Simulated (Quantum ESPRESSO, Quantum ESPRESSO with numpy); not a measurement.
# Band extrema and thermoelectric coefficients of Zn2SeS ([001] superlattice of 1 + 1 monolayers, cell built by hand), part 2 of 2

Wanted: the gap, valleys, effective masses and constant-relaxation-time transport of Zn2SeS ([001] superlattice of 1 + 1 monolayers, cell built by hand).

Quantum ESPRESSO 7.5; DFT PBEsol, scalar-relativistic, plane waves, GBRV ultrasoft pseudopotentials.

So far. Step 6 (Bands along a path): The path shows a direct gap of 1.56 eV (valence top at Γ, conduction bottom at Γ). Step 7 (Effective masses): The refined gap is 1.559 eV, within a few meV of the value on the ground-state mesh.

The structure was built from a prototype and need not be the compound's stable phase.

## (8) Boltzmann transport at constant relaxation time

The bands are interpolated by star functions and summed on a fine mesh. With rigid bands and one relaxation time τ, the Seebeck coefficient is free of τ and the conductivities scale with it.

This step: DFT PBEsol, scalar-relativistic, plane waves, GBRV ultrasoft pseudopotentials (Quantum ESPRESSO with numpy post-processing).

Numbers from this step:

```
hole density-of-states mass at 300 K     : 1.48 m_e, all valleys
electron density-of-states mass at 300 K : 0.134 m_e, all valleys; rough where light
gap used                                 : 1.559 eV
```

Rigid bands, constant relaxation time; rows that the mesh does not resolve are left out; y agrees with x. Transport, by row:

| T (K) | doping (cm^-3, + holes) | mu - E_VBM (eV) | S x (uV/K) | S z (uV/K) | sigma/tau x (1/(Ω m s)) | sigma/tau z (1/(Ω m s)) | kappa_e/tau x (W/(m K s)) | kappa_e/tau z (W/(m K s)) | S² sigma/tau x (W/(m K² s)) | S² sigma/tau z (W/(m K² s)) | R_H, B along z (cm³/C) | Lorenz number (1e-8 V²/K²) | conductivity mass (m_e) | minority/majority carriers | mean S with tau ~ 1/DOS (uV/K) |
| --- | --- | --- | --- | --- | --- | --- | --- | --- | --- | --- | --- | --- | --- | --- | --- |
| 300 | -1.00e21 | 2.758 | -22 | -23.3 | 6.08e19 | 6.13e19 | 4.57e14 | 4.57e14 | 2.94e10 | 3.32e10 | -0.00502 | 2.5 | 0.462 | 2.10e-48 | 20.9 |
| 300 | -3.00e20 | 2.32 | -13.5 | -10.3 | 2.69e19 | 2.74e19 | 1.97e14 | 1.98e14 | 4.91e9 | 2.90e9 | -0.0201 | 2.43 | 0.312 | 1.60e-40 | 1.4 |
| 300 | -1.00e20 | 2.004 | -24.2 | -23.5 | 1.25e19 | 1.23e19 | 8.85e13 | 9.27e13 | 7.29e9 | 6.79e9 | -0.0617 | 2.41 | 0.227 | 9.60e-35 | -4.7 |
| 300 | 1.00e17 | 0.158 | 758.2 | 740 | 3.91e15 | 3.66e15 | 2.54e10 | 2.43e10 | 2.25e9 | 2.00e9 | 34.6 | 2.18 | 0.737 | 3.60e-23 | 679.8 |
| 300 | 1.00e18 | 0.0983 | 559.9 | 541.9 | 3.91e16 | 3.65e16 | 2.54e11 | 2.44e11 | 1.23e10 | 1.07e10 | 3.45 | 2.19 | 0.737 | 3.50e-25 | 481.6 |
| 300 | 3.00e18 | 0.0695 | 465.7 | 448 | 1.17e17 | 1.09e17 | 7.65e11 | 7.31e11 | 2.55e10 | 2.19e10 | 1.15 | 2.19 | 0.737 | 3.90e-26 | 387.4 |
| 300 | 1.00e19 | 0.037 | 363.6 | 346.9 | 3.92e17 | 3.62e17 | 2.56e12 | 2.44e12 | 5.19e10 | 4.35e10 | 0.339 | 2.2 | 0.738 | 3.30e-27 | 285.6 |
| 300 | 3.00e19 | 0.0049 | 273.7 | 259.6 | 1.18e18 | 1.06e18 | 7.79e12 | 7.34e12 | 8.84e10 | 7.15e10 | 0.109 | 2.23 | 0.741 | 3.20e-28 | 196.8 |
| 300 | 1.00e20 | -0.0379 | 185.5 | 178.6 | 3.94e18 | 3.36e18 | 2.63e13 | 2.41e13 | 1.36e11 | 1.07e11 | 0.0313 | 2.28 | 0.752 | 1.80e-29 | 115.3 |
| 300 | 3.00e20 | -0.0925 | 120.1 | 122.7 | 1.18e19 | 9.80e18 | 7.83e13 | 6.84e13 | 1.71e11 | 1.47e11 | 0.0113 | 2.24 | 0.758 | 7.30e-31 | 73.5 |
| 300 | 1.00e21 | -0.193 | 61 | 64.9 | 3.91e19 | 3.45e19 | 2.67e14 | 2.32e14 | 1.46e11 | 1.45e11 | 0.00415 | 2.27 | 0.75 | 4.50e-33 | 40.7 |
| 600 | -3.00e20 | 2.313 | -28.4 | -28.6 | 2.67e19 | 2.71e19 | 3.88e14 | 3.93e14 | 2.15e10 | 2.21e10 | -0.0202 | 2.42 | 0.315 | 1.90e-20 | 0.4 |
| 600 | -1.00e20 | 1.996 | -47.9 | -47.8 | 1.22e19 | 1.23e19 | 1.71e14 | 1.73e14 | 2.80e10 | 2.81e10 | -0.0624 | 2.34 | 0.231 | 2.60e-17 | -12.8 |
| 600 | -3.00e19 | 1.774 | -89.4 | -88.7 | 4.54e18 | 4.62e18 | 5.94e13 | 6.03e13 | 3.63e10 | 3.63e10 | -0.21 | 2.18 | 0.185 | 6.20e-15 | -38.6 |
| 600 | -3.00e18 | 1.561 | -239.8 | -238.7 | 5.32e17 | 5.45e17 | 6.03e12 | 6.17e12 | 3.06e10 | 3.11e10 | -2.1 | 1.89 | 0.158 | 3.90e-12 | -174.7 |
| 600 | -1.00e18 | 1.495 | -329.5 | -328.3 | 1.80e17 | 1.85e17 | 2.00e12 | 2.05e12 | 1.95e10 | 1.99e10 | -6.31 | 1.85 | 0.155 | 4.10e-11 | -261.9 |
| 600 | -1.00e17 | 1.372 | -525.5 | -524.4 | 1.81e16 | 1.86e16 | 1.99e11 | 2.04e11 | 5.01e9 | 5.13e9 | -63.1 | 1.83 | 0.154 | 4.50e-9 | -456.9 |
| 600 | 1.00e17 | 0.3782 | 867.7 | 865.8 | 3.92e15 | 3.40e15 | 4.74e10 | 4.32e10 | 2.95e9 | 2.55e9 | 35.6 | 2.05 | 0.752 | 4.50e-9 | 791.8 |
| 600 | 1.00e18 | 0.259 | 669.3 | 667.5 | 3.92e16 | 3.40e16 | 4.74e11 | 4.32e11 | 1.76e10 | 1.51e10 | 3.56 | 2.05 | 0.753 | 4.50e-11 | 593.5 |
| 600 | 3.00e18 | 0.202 | 574.8 | 573 | 1.18e17 | 1.02e17 | 1.42e12 | 1.29e12 | 3.88e10 | 3.35e10 | 1.19 | 2.05 | 0.753 | 5.00e-12 | 499.1 |
| 600 | 1.00e19 | 0.139 | 471.5 | 470 | 3.92e17 | 3.39e17 | 4.74e12 | 4.31e12 | 8.71e10 | 7.50e10 | 0.356 | 2.05 | 0.753 | 4.40e-13 | 396.4 |
| 600 | 3.00e19 | 0.0802 | 378.2 | 377.3 | 1.18e18 | 1.02e18 | 1.42e13 | 1.29e13 | 1.68e11 | 1.45e11 | 0.119 | 2.05 | 0.753 | 4.70e-14 | 304.7 |
| 600 | 1.00e20 | 0.0111 | 278.9 | 279.7 | 3.92e18 | 3.36e18 | 4.74e13 | 4.23e13 | 3.05e11 | 2.63e11 | 0.0361 | 2.04 | 0.755 | 3.70e-15 | 210.6 |
| 600 | 3.00e20 | -0.0636 | 194.3 | 197.4 | 1.17e19 | 1.01e19 | 1.43e14 | 1.24e14 | 4.42e11 | 3.92e11 | 0.0125 | 2.04 | 0.757 | 2.90e-16 | 138.5 |
| 600 | 1.00e21 | -0.18 | 113.8 | 115.6 | 3.85e19 | 3.39e19 | 4.94e14 | 4.18e14 | 4.98e11 | 4.52e11 | 0.00413 | 2.12 | 0.763 | 9.20e-18 | 76.2 |
| 900 | -3.00e20 | 2.301 | -44.3 | -44.5 | 2.63e19 | 2.67e19 | 5.83e14 | 5.88e14 | 5.17e10 | 5.28e10 | -0.0203 | 2.46 | 0.32 | 1.30e-13 | 0.1 |
| 900 | -1.00e20 | 1.982 | -71.6 | -71.5 | 1.18e19 | 1.20e19 | 2.40e14 | 2.43e14 | 6.07e10 | 6.12e10 | -0.063 | 2.25 | 0.237 | 2.50e-11 | -22.7 |
| 900 | -3.00e19 | 1.752 | -127.4 | -126.7 | 4.33e18 | 4.40e18 | 8.04e13 | 8.16e13 | 7.04e10 | 7.07e10 | -0.212 | 2.06 | 0.194 | 1.60e-9 | -66 |
| 900 | -1.00e19 | 1.613 | -200.5 | -199.6 | 1.58e18 | 1.61e18 | 2.74e13 | 2.78e13 | 6.34e10 | 6.40e10 | -0.637 | 1.93 | 0.178 | 2.80e-8 | -132.8 |
| 900 | -3.00e18 | 1.499 | -295 | -294 | 4.91e17 | 5.02e17 | 8.22e12 | 8.38e12 | 4.27e10 | 4.33e10 | -2.12 | 1.86 | 0.171 | 4.20e-7 | -224.3 |
| 900 | -1.00e18 | 1.407 | -386.8 | -385.7 | 1.66e17 | 1.69e17 | 2.74e12 | 2.79e12 | 2.48e10 | 2.52e10 | -6.37 | 1.84 | 0.169 | 4.10e-6 | -315.1 |
| 900 | -1.00e17 | 1.226 | -583.6 | -582.6 | 1.66e16 | 1.70e16 | 2.81e11 | 2.85e11 | 5.67e9 | 5.78e9 | -63.7 | 1.87 | 0.168 | 4.20e-4 | -511.7 |
| 900 | 1.00e17 | 0.6231 | 923.3 | 922 | 3.87e15 | 3.35e15 | 9.86e10 | 8.79e10 | 3.30e9 | 2.85e9 | 37.1 | 2.86 | 0.762 | 4.20e-4 | 674.4 |
| 900 | 1.00e18 | 0.4445 | 728.9 | 728.3 | 3.86e16 | 3.34e16 | 6.85e11 | 5.73e11 | 2.05e10 | 1.77e10 | 3.78 | 1.95 | 0.764 | 4.20e-6 | 657.3 |
| 900 | 3.00e18 | 0.3591 | 634.3 | 633.7 | 1.16e17 | 1.00e17 | 2.05e12 | 1.71e12 | 4.66e10 | 4.03e10 | 1.26 | 1.94 | 0.764 | 4.70e-7 | 564.5 |
| 900 | 1.00e19 | 0.2652 | 530.8 | 530.2 | 3.86e17 | 3.34e17 | 6.82e12 | 5.69e12 | 1.09e11 | 9.39e10 | 0.378 | 1.94 | 0.764 | 4.20e-8 | 461.5 |
| 900 | 3.00e19 | 0.1786 | 436.7 | 436.2 | 1.16e18 | 1.00e18 | 2.05e13 | 1.70e13 | 2.21e11 | 1.91e11 | 0.126 | 1.94 | 0.764 | 4.60e-9 | 368.2 |
| 900 | 1.00e20 | 0.0802 | 335 | 334.7 | 3.86e18 | 3.33e18 | 6.84e13 | 5.66e13 | 4.33e11 | 3.74e11 | 0.0381 | 1.95 | 0.765 | 3.90e-10 | 269.1 |
| 900 | 3.00e20 | -0.0188 | 245.5 | 245.3 | 1.15e19 | 9.97e18 | 2.07e14 | 1.69e14 | 6.95e11 | 6.00e11 | 0.0129 | 1.96 | 0.768 | 3.60e-11 | 185.6 |
| 900 | 1.00e21 | -0.1563 | 156.6 | 154 | 3.78e19 | 3.30e19 | 7.09e14 | 5.64e14 | 9.27e11 | 7.81e11 | 0.00402 | 2.03 | 0.779 | 1.80e-12 | 106.6 |

Mean of the diagonal. Seebeck coefficient against p-type doping:

| p-type doping (cm^-3) | 300 K (μV/K) | 600 K (μV/K) | 900 K (μV/K) |
| --- | --- | --- | --- |
| 1.0e17 | 752 | 867 | 923 |
| 1.0e18 | 554 | 669 | 729 |
| 3.0e18 | 460 | 574 | 634 |
| 1.0e19 | 358 | 471 | 531 |
| 3.0e19 | 269 | 378 | 437 |
| 1.0e20 | 183 | 279 | 335 |
| 3.0e20 | 121 | 195 | 245 |
| 1.0e21 | 62.3 | 114 | 156 |

Density of states against energy, zero at the valence-band maximum; read off at these points:

| energy (eV) | density of states (states/eV/cell) |
| --- | --- |
| -1.50 | 3.27 |
| -1.40 | 3.09 |
| -1.30 | 2.37 |
| -1.20 | 2.65 |
| -1.10 | 2.76 |
| -1.04 | 2.93 |
| -1.00 | 2.43 |
| -0.90 | 1.96 |
| -0.86 | 2.34 |
| -0.80 | 2.41 |
| -0.74 | 2.77 |
| -0.70 | 2.68 |
| -0.62 | 2.71 |
| -0.60 | 2.53 |
| -0.50 | 1.59 |
| -0.40 | 1.21 |
| -0.30 | 0.957 |
| -0.20 | 0.74 |
| -0.10 | 0.446 |
| 0.00 | 0.038 |
| 0.10 | 0 |
| 0.20 | 0 |
| 0.30 | 0 |
| 0.40 | 0 |
| 0.50 | 0 |
| 0.60 | 0 |
| 0.70 | 0 |
| 0.80 | 0 |
| 0.90 | 0 |
| 1.00 | 0 |
| 1.10 | 0 |
| 1.20 | 0 |
| 1.30 | 0 |
| 1.40 | 0 |
| 1.50 | 0 |
| 1.60 | 0.003 |
| 1.70 | 0.0130 |
| 1.80 | 0.006 |
| 1.90 | 0.0300 |
| 2.00 | 0.042 |
| 2.10 | 0.047 |
| 2.20 | 0.062 |
| 2.30 | 0.0800 |
| 2.40 | 0.0950 |
| 2.50 | 0.116 |
| 2.60 | 0.129 |
| 2.70 | 0.205 |
| 2.80 | 0.345 |
| 2.90 | 0.564 |
| 3.00 | 0.945 |

Settings: bands on 14×14×10 points, 1378 star functions (5 a point), sums on 81×81×55; no shift of the gap.

The thermal density-of-states mass of electrons, 0.13 mₑ, agrees with 0.13 mₑ from the curvature and the valley count.

## (9) Outcome

```json
{
 "gap": "1.559 eV, direct",
 "valence-band maximum": "Γ",
 "conduction-band minimum": "Γ",
 "electron masses (mₑ)": "0.128, 0.129, 0.129",
 "hole masses along [100], from the top branch down (mₑ)": "3.61, 0.112, 0.618",
 "hole masses along [001], from the top branch down (mₑ)": "0.638, 0.638, 0.135",
 "Seebeck coefficient at 300 K, p-type 1e19 cm⁻³ (x, y, z)": "364, 364, 347 µV/K"
}
```

Zn2SeS ([001] superlattice of 1 + 1 monolayers, cell built by hand) has a direct gap of 1.56 eV at this level, from Γ to Γ, with conductivity masses of 0.13 mₑ (from the curvature) for electrons and 0.74 mₑ (thermal average) for holes. The conduction valley is nearly isotropic. The valence top is 2-fold degenerate, so holes have several branches whose masses depend on direction. At 1e20 cm⁻³ and 300 K the power factor over τ is larger for holes, by a factor of 18; equal relaxation times are assumed, which favours heavy bands. In a two-band k·p picture mₑ/m* = 1 + E_P/E_g, which gives a Kane energy of 11 eV: the mass scales with the gap, so a level that opens the gap makes the electrons heavier. Between 1e17 and 1e18 cm⁻³ the Seebeck coefficient of holes falls by 198 µV/K, the (k/e) ln 10 = 198 µV/K a decade of a non-degenerate gas. At 300 K and 1e18 cm⁻³ the holes give a Lorenz number of 2.19e-8 V²/K², against 1.86e-8 for one parabolic band: non-parabolic or further bands raise it, and so does an edge that the interpolation resolves poorly, so the value is rough. Semilocal functionals usually give gaps that are too small, and light masses that are too light along with them. Spin–orbit coupling is left out, which can shift and split bands of the heavier elements. The cell was built by hand with ideal stacking and relaxed free-standing, without a substrate.

Wall times in the study that this comes from, which may hold more runs than are used here (Quantum ESPRESSO's pw.x, PBEsol, Zn2SeS, 4 atoms, cutoff 45 Ry), all on 4 MPI ranks of Intel Xeon at 2.70GHz, shared host:

| run | k-mesh | dense mesh | runs | wall time |
| --- | --- | --- | --- | --- |
| SCF | 6×6×4 | – | 2 | 20 to 21 s each |
| cell relaxation | 6×6×4 | – | 1 | 2.8 min |
| states at fixed density | 14×14×10 | 14×14×10 | 1 | 60 s |
| bands at fixed density | – | – | 2 | 19 to 50 s each |

Each time is that of one step. Some steps read the files of earlier runs, which need not all be listed here.

[Launcher and loader lines and one remark on files are left out of these logs.]

[Logs are printed without paths, hosts, clocks, repeated set-up lines and the standing remarks that a program may print on its own settings, such as how far it seeks lower states.]

[Hosts, paths, dates, database ids (printed as entryN), source tags and the programs' standing remarks are cut or masked in the printed files.]
